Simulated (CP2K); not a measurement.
# NEXAFS of 2-carboxypyridine from linear-response TDDFT, part 2 of 3

Where do the core excitations of 2-carboxypyridine lie (C K edge), and which settings decide that?

CP2K 2026.2; core excitations of 2-carboxypyridine by linear-response TDDFT with core-valence separation.

So far. Step 2 (Relaxing the start structure): The optimisation converged. Bond lengths (Å): O1–C2 1.226, C2–O3 1.363, C2–C4 1.501, C4–C5 1.401, C4–N9 1.347, C5–C6 1.395, C6–C7 1.396, C7–C8 1.401, C8–N9 1.340, O–H 0.980, C–H 1.089 to 1.093.

### 3. C K edge, PBEh(45%), aug-cc-pVDZ (continued)

Level of this step: core excitations by linear-response TDDFT with core-valence separation, all-electron GAPW, PBEh(45%) (CP2K).

252 basis functions. The leading line of an atom is its first one with 35 % of the strongest within 2.5 eV of its lowest line over the strength cut. The first lines with a strength over 0.0015, states within 0.01 eV together:

```
                     atom  energy (eV)  states  strength, one atom
 C2 (bonded to C and 2 O)       283.22       1              0.0659
                                287.42       1              0.0043
                                287.89       1              0.0125
                                288.22       1              0.0024
                                290.03       1              0.0089
                                290.53       1              0.0113
                                290.71       1              0.0017
 C4 (bonded to 2 C and N)       281.67       1              0.0416
                                285.77       1              0.0176
                                286.16       1              0.0027
                                286.74       1              0.0026
                                287.58       1              0.0017
                                288.34       1              0.0092
                                288.43       1              0.0033
 C5 (bonded to 2 C and H)       281.04       1              0.0514
                                282.61       1              0.0015
                                284.92       1              0.0079
                                285.84       1              0.0043
                                286.47       1              0.0028
                                286.49       1              0.0024
                                287.41       1              0.0055
 C6 (bonded to 2 C and H)       281.17       1              0.0534
                                284.80       1              0.0122
                                286.00       1              0.0019
                                286.17       1              0.0020
                                286.36       1              0.0069
                                287.58       1              0.0038
                                288.80       1              0.0022
 C7 (bonded to 2 C and H)       281.07       1              0.0491
                                284.59       1              0.0124
                                285.80       1              0.0016
                                285.91       1              0.0106
                                285.98       1              0.0022
                                286.49       1              0.0016
                                287.30       1              0.0048
C8 (bonded to C, N and H)       281.74       1              0.0560
                                285.41       1              0.0113
                                286.38       1              0.0037
                                286.75       1              0.0061
                                287.04       1              0.0016
                                287.10       1              0.0019
                                288.04       1              0.0031
```

On this uncorrected scale the thresholds (GW2X ionisation energy less its shift, from the run below) lie at C2 290.0, C4 287.7, C5 286.8, C6 287.0, C7 286.9 and C8 287.4 eV; lines above them are discretised continuum.

Broadened with Gaussians of full width 0.5 eV, alike atoms added (oscillator strength per eV; rows of zeros left out):

```
E (eV)    sum     C2     C4     C5
280.50  0.007  0.000  0.000  0.004
280.75  0.082  0.000  0.000  0.039
281.00  0.254  0.000  0.001  0.095
281.25  0.235  0.000  0.011  0.059
281.50  0.163  0.000  0.056  0.009
281.75  0.181  0.000  0.073  0.000
282.00  0.074  0.000  0.024  0.000
282.25  0.009  0.000  0.002  0.001
282.50  0.003  0.000  0.000  0.003
282.75  0.015  0.011  0.000  0.002
283.00  0.077  0.073  0.000  0.001
283.25  0.125  0.122  0.000  0.000
283.50  0.052  0.052  0.000  0.000
283.75  0.006  0.006  0.000  0.000
284.00  0.001  0.000  0.000  0.000
284.25  0.008  0.000  0.000  0.000
284.50  0.032  0.000  0.000  0.002
284.75  0.051  0.000  0.000  0.011
285.00  0.035  0.000  0.000  0.014
285.25  0.025  0.000  0.002  0.005
285.50  0.042  0.000  0.015  0.003
285.75  0.070  0.000  0.034  0.008
286.00  0.067  0.000  0.022  0.009
286.25  0.052  0.000  0.008  0.010
286.50  0.049  0.000  0.004  0.012
286.75  0.037  0.000  0.005  0.005
287.00  0.027  0.001  0.003  0.003
287.25  0.037  0.006  0.002  0.009
287.50  0.049  0.012  0.004  0.012
287.75  0.054  0.022  0.004  0.009
288.00  0.069  0.023  0.007  0.019
288.25  0.085  0.010  0.021  0.031
288.50  0.072  0.002  0.027  0.020
288.75  0.075  0.000  0.029  0.007
289.00  0.081  0.001  0.025  0.005
289.25  0.071  0.001  0.018  0.007
289.50  0.077  0.004  0.018  0.017
289.75  0.096  0.011  0.021  0.021
290.00  0.117  0.020  0.030  0.012
290.25  0.128  0.020  0.042  0.008
```

### 4. GW2X correction, C K edge

Changed: GW2X switched on. The orbitals of the earlier run with this functional and basis are copied in, so most of the SCF is skipped.

Input file run.inp:

```
&GLOBAL
  PROJECT mol
  RUN_TYPE ENERGY
  PRINT_LEVEL LOW
  PREFERRED_DIAG_LIBRARY SCALAPACK
&END GLOBAL
&FORCE_EVAL
  &DFT
    BASIS_SET_FILE_NAME EMSL_BASIS_SETS
    POTENTIAL_FILE_NAME POTENTIAL
    AUTO_BASIS RI_XAS MEDIUM
    CHARGE 0
    &MGRID
      CUTOFF 300
      REL_CUTOFF 50
      NGRIDS 5
    &END MGRID
    &QS
      METHOD GAPW
    &END QS
    &POISSON
      PERIODIC NONE
      PSOLVER WAVELET
    &END POISSON
    &SCF
      SCF_GUESS RESTART
      EPS_SCF 1.0E-07
      MAX_SCF 60
    &END SCF
    &XC
      &XC_FUNCTIONAL
        &HYB_GGA_XC_PBEH
          _BETA 0.45
        &END HYB_GGA_XC_PBEH
      &END XC_FUNCTIONAL
      &HF
        FRACTION 0.45
        &MEMORY
          MAX_MEMORY 4800
        &END MEMORY
      &END HF
    &END XC
    &XAS_TDP
      &DONOR_STATES
        DEFINE_EXCITED BY_INDEX
        ATOM_LIST 2 4 5 6 7 8
        STATE_TYPES 1s 1s 1s 1s 1s 1s
        N_SEARCH 9
        LOCALIZE
      &END DONOR_STATES
      TAMM_DANCOFF T
      N_EXCITED 30
      GRID C 150 200
      &KERNEL
        RI_REGION 3
        &XC_FUNCTIONAL
          &HYB_GGA_XC_PBEH
            _BETA 0.45
          &END HYB_GGA_XC_PBEH
        &END XC_FUNCTIONAL
        &EXACT_EXCHANGE
          FRACTION 0.45
        &END EXACT_EXCHANGE
      &END KERNEL
      &GW2X
      &END GW2X
    &END XAS_TDP
    &LOCALIZE
    &END LOCALIZE
  &END DFT
  &SUBSYS
    &CELL
      ABC 15 15 15
      PERIODIC NONE
    &END CELL
    &TOPOLOGY
      &CENTER_COORDINATES
      &END CENTER_COORDINATES
    &END TOPOLOGY
    &COORD
      O     2.740809    0.654478    0.871037
      C     2.093809   -0.043647    0.097798
      O     2.670839   -0.912777   -0.780058
      C     0.595981   -0.044341    0.000879
      C    -0.127610    0.837106    0.814565
      C    -1.518898    0.835234    0.719746
      C    -2.126691   -0.043488   -0.178225
      C    -1.312822   -0.887240   -0.944489
      N     0.025293   -0.901264   -0.868027
      H     3.633563   -0.829747   -0.618127
      H     0.409192    1.496526    1.494475
      H    -2.117247    1.506560    1.335276
      H    -3.210071   -0.079621   -0.288292
      H    -1.756148   -1.587779   -1.656559
    &END COORD
    &KIND O
      BASIS_SET aug-cc-pVDZ
      POTENTIAL ALL
    &END KIND
    &KIND C
      BASIS_SET aug-cc-pVDZ
      POTENTIAL ALL
    &END KIND
    &KIND N
      BASIS_SET aug-cc-pVDZ
      POTENTIAL ALL
    &END KIND
    &KIND H
      BASIS_SET aug-cc-pVDZ
      POTENTIAL ALL
    &END KIND
  &END SUBSYS
&END FORCE_EVAL
```

Started as:

```sh
$ OMP_NUM_THREADS=2 cp2k.psmp -i run.inp -o run.out
```

Numbers of over 12 decimals in the logs are rounded to 6 here.

The log of the run:

```text
 [... SCF ...]
 Total energy:                                              -436.447145
 [...]
  # Start of calculations for donor state of type 1s for atom   6 of kind C
    The following localized MO(s) have been associated with the donor state(s)
    based on the overlap with the components of a minimal STO basis:
                                             Spin   MO index     overlap(sum)
                                                1          7          0.97723
    The next best overlap for spin 1 is 0.00000 for MO with index    1
    Mulliken population analysis retricted to the associated MO(s) yields:
                                                  Spin  MO index     charge
                                                     1         7      0.976
    - GW2X correction for donor MO with spin  1 and MO index    7:
                             iteration                convergence (eV)
                                     1                       11.090660
                                     2                        2.094199
                                     3                        0.028856
                                     4                        0.000005
      Final GW2X shift for this donor MO (eV):   5.891962
    Calculations done:
    First singlet XAS excitation energy (eV):                287.063638
    Ionization potentials for XPS (GW2X):                    292.941564
  # Start of calculations for donor state of type 1s for atom   8 of kind C
    The following localized MO(s) have been associated with the donor state(s)
    based on the overlap with the components of a minimal STO basis:
                                             Spin   MO index     overlap(sum)
                                                1          6          0.98587
    The next best overlap for spin 1 is 0.00000 for MO with index    1
    Mulliken population analysis retricted to the associated MO(s) yields:
                                                  Spin  MO index     charge
                                                     1         6      0.985
    - GW2X correction for donor MO with spin  1 and MO index    6:
                             iteration                convergence (eV)
[...]
Final GW2X shift for this donor MO (eV):   5.767566
    Calculations done:
    First singlet XAS excitation energy (eV):                287.509976
    Ionization potentials for XPS (GW2X):                    293.211185
  # Computing the RI 3-center Exchange integrals for batch    2(/   3) of 2 atoms of kind: C
  # Start of calculations for donor state of type 1s for atom   5 of kind C
    The following localized MO(s) have been associated with the donor state(s)
    based on the overlap with the components of a minimal STO basis:
                                             Spin   MO index     overlap(sum)
[...]
The following localized MO(s) have been associated with the donor state(s)
    based on the overlap with the components of a minimal STO basis:
                                             Spin   MO index     overlap(sum)
[...]
The next best overlap for spin 1 is 0.00000 for MO with index    1
    Mulliken population analysis retricted to the associated MO(s) yields:
                                                  Spin  MO index     charge
[...]
- GW2X correction for donor MO with spin  1 and MO index    8:
                             iteration                convergence (eV)
[...]
Final GW2X shift for this donor MO (eV):   5.759201
    Calculations done:
    First singlet XAS excitation energy (eV):                286.829886
    Ionization potentials for XPS (GW2X):                    292.621895
  # Computing the RI 3-center Exchange integrals for batch    3(/   3) of 2 atoms of kind: C
  # Start of calculations for donor state of type 1s for atom   2 of kind C
    The following localized MO(s) have been associated with the donor state(s)
    based on the overlap with the components of a minimal STO basis:
                                             Spin   MO index     overlap(sum)
[...]
The next best overlap for spin 1 is 0.00000 for MO with index    1
    Mulliken population analysis retricted to the associated MO(s) yields:
                                                  Spin  MO index     charge
[...]
- GW2X correction for donor MO with spin  1 and MO index    4:
                             iteration                convergence (eV)
[...]
Final GW2X shift for this donor MO (eV):   6.578929
    Calculations done:
    First singlet XAS excitation energy (eV):                289.797690
    Ionization potentials for XPS (GW2X):                    296.617898
  # Start of calculations for donor state of type 1s for atom   4 of kind C
    The following localized MO(s) have been associated with the donor state(s)
    based on the overlap with the components of a minimal STO basis:
                                             Spin   MO index     overlap(sum)
                                                1          5          0.97998
    The next best overlap for spin 1 is 0.00000 for MO with index    1
    Mulliken population analysis retricted to the associated MO(s) yields:
                                                  Spin  MO index     charge
                                                     1         5      0.979
    - GW2X correction for donor MO with spin  1 and MO index    5:
                             iteration                convergence (eV)
[...]
3                        0.030038
                                     4                        0.000005
      Final GW2X shift for this donor MO (eV):   5.532492
    Calculations done:
    First singlet XAS excitation energy (eV):                287.205249
    Ionization potentials for XPS (GW2X):                    293.256077
  !===========================================================================!
  !     End of TDDFPT driven X-rays absorption spectroscopy calculations      !
  !===========================================================================!
 ENERGY| Total FORCE_EVAL ( QS ) energy [hartree]           -434.345315
```

Run time: 80 s. Hardware: 2 threads of Arm Neoverse V1, shared host; peak memory 4 GiB.

The closing ENERGY line (-434.345 Ha) differs from the SCF total energy (-436.447 Ha); it is printed after the GW2X step and isn't used here.

Against PBEh(45%) in aug-cc-pVDZ, the leading lines move by +6.58 eV (C2, to 289.80), +5.53 eV (C4, to 287.20), +5.76 eV (C5, to 286.80), +5.89 eV (C6, to 287.06), +5.76 eV (C7, to 286.83) and +5.77 eV (C8, to 287.51).

```
atom  GW2X shift (eV)  core ionisation energy (eV)  leading line (eV)  term value (eV)
  C2             6.58                       296.62             289.80             6.82
  C4             5.53                       293.26             287.20             6.06
  C5             5.76                       292.58             286.80             5.78
  C6             5.89                       292.94             287.06             5.88
  C7             5.76                       292.62             286.83             5.79
  C8             5.77                       293.21             287.51             5.70
```

### 5. Another basis, C K edge

Changed: basis from aug-cc-pVDZ to pc-2.

Input file run.inp:

```
&GLOBAL
  PROJECT mol
  RUN_TYPE ENERGY
  PRINT_LEVEL LOW
  PREFERRED_DIAG_LIBRARY SCALAPACK
&END GLOBAL
&FORCE_EVAL
  &DFT
    BASIS_SET_FILE_NAME EMSL_BASIS_SETS
    POTENTIAL_FILE_NAME POTENTIAL
    AUTO_BASIS RI_XAS MEDIUM
    CHARGE 0
    &MGRID
      CUTOFF 300
      REL_CUTOFF 50
      NGRIDS 5
    &END MGRID
    &QS
      METHOD GAPW
    &END QS
    &POISSON
      PERIODIC NONE
      PSOLVER WAVELET
    &END POISSON
    &SCF
      SCF_GUESS ATOMIC
      EPS_SCF 1.0E-07
      MAX_SCF 60
    &END SCF
    &XC
      &XC_FUNCTIONAL
        &HYB_GGA_XC_PBEH
          _BETA 0.45
        &END HYB_GGA_XC_PBEH
      &END XC_FUNCTIONAL
      &HF
        FRACTION 0.45
        &MEMORY
          MAX_MEMORY 4800
        &END MEMORY
      &END HF
    &END XC
    &XAS_TDP
      &DONOR_STATES
        DEFINE_EXCITED BY_INDEX
        ATOM_LIST 2 4 5 6 7 8
        STATE_TYPES 1s 1s 1s 1s 1s 1s
        N_SEARCH 9
        LOCALIZE
      &END DONOR_STATES
      TAMM_DANCOFF T
      N_EXCITED 30
      GRID C 150 200
      &KERNEL
        RI_REGION 3
        &XC_FUNCTIONAL
          &HYB_GGA_XC_PBEH
            _BETA 0.45
          &END HYB_GGA_XC_PBEH
        &END XC_FUNCTIONAL
        &EXACT_EXCHANGE
          FRACTION 0.45
        &END EXACT_EXCHANGE
      &END KERNEL
    &END XAS_TDP
    &LOCALIZE
    &END LOCALIZE
  &END DFT
  &SUBSYS
    &CELL
      ABC 15 15 15
      PERIODIC NONE
    &END CELL
    &TOPOLOGY
      &CENTER_COORDINATES
      &END CENTER_COORDINATES
    &END TOPOLOGY
    &COORD
      O     2.740809    0.654478    0.871037
      C     2.093809   -0.043647    0.097798
      O     2.670839   -0.912777   -0.780058
      C     0.595981   -0.044341    0.000879
      C    -0.127610    0.837106    0.814565
      C    -1.518898    0.835234    0.719746
      C    -2.126691   -0.043488   -0.178225
      C    -1.312822   -0.887240   -0.944489
      N     0.025293   -0.901264   -0.868027
      H     3.633563   -0.829747   -0.618127
      H     0.409192    1.496526    1.494475
      H    -2.117247    1.506560    1.335276
      H    -3.210071   -0.079621   -0.288292
      H    -1.756148   -1.587779   -1.656559
    &END COORD
    &KIND O
      BASIS_SET pc-2
      POTENTIAL ALL
    &END KIND
    &KIND C
      BASIS_SET pc-2
      POTENTIAL ALL
    &END KIND
    &KIND N
      BASIS_SET pc-2
      POTENTIAL ALL
    &END KIND
    &KIND H
      BASIS_SET pc-2
      POTENTIAL ALL
    &END KIND
  &END SUBSYS
&END FORCE_EVAL
```

The log of the run:

```text
 [... SCF ...]
 Total energy:                                              -436.547850
 [...]
  # Start of calculations for donor state of type 1s for atom   6 of kind C
    The following localized MO(s) have been associated with the donor state(s)
    based on the overlap with the components of a minimal STO basis:
                                             Spin   MO index     overlap(sum)
                                                1          7          0.99873
[...]
Mulliken population analysis retricted to the associated MO(s) yields:
                                                  Spin  MO index     charge
                                                     1         5      0.999
    Calculations done:
    First singlet XAS excitation energy (eV):                281.391406
  !===========================================================================!
  !     End of TDDFPT driven X-rays absorption spectroscopy calculations      !
  !===========================================================================!
 ENERGY| Total FORCE_EVAL ( QS ) energy [hartree]           -436.547850
```

It took 4.4 min on 2 threads; peak memory 6.3 GiB; 8.2 min of CPU time.

[end of part 2 of 3]

[Banner, clock and machine lines of the logs are left out without a mark of their own.]

[Logs are printed without paths, hosts, clocks, repeated set-up lines and the standing remarks that a program may print on its own settings, such as how far it seeks lower states.]

[Hosts, paths, dates, database ids (printed as entryN), source tags and the programs' standing remarks are cut or masked in the printed files.]
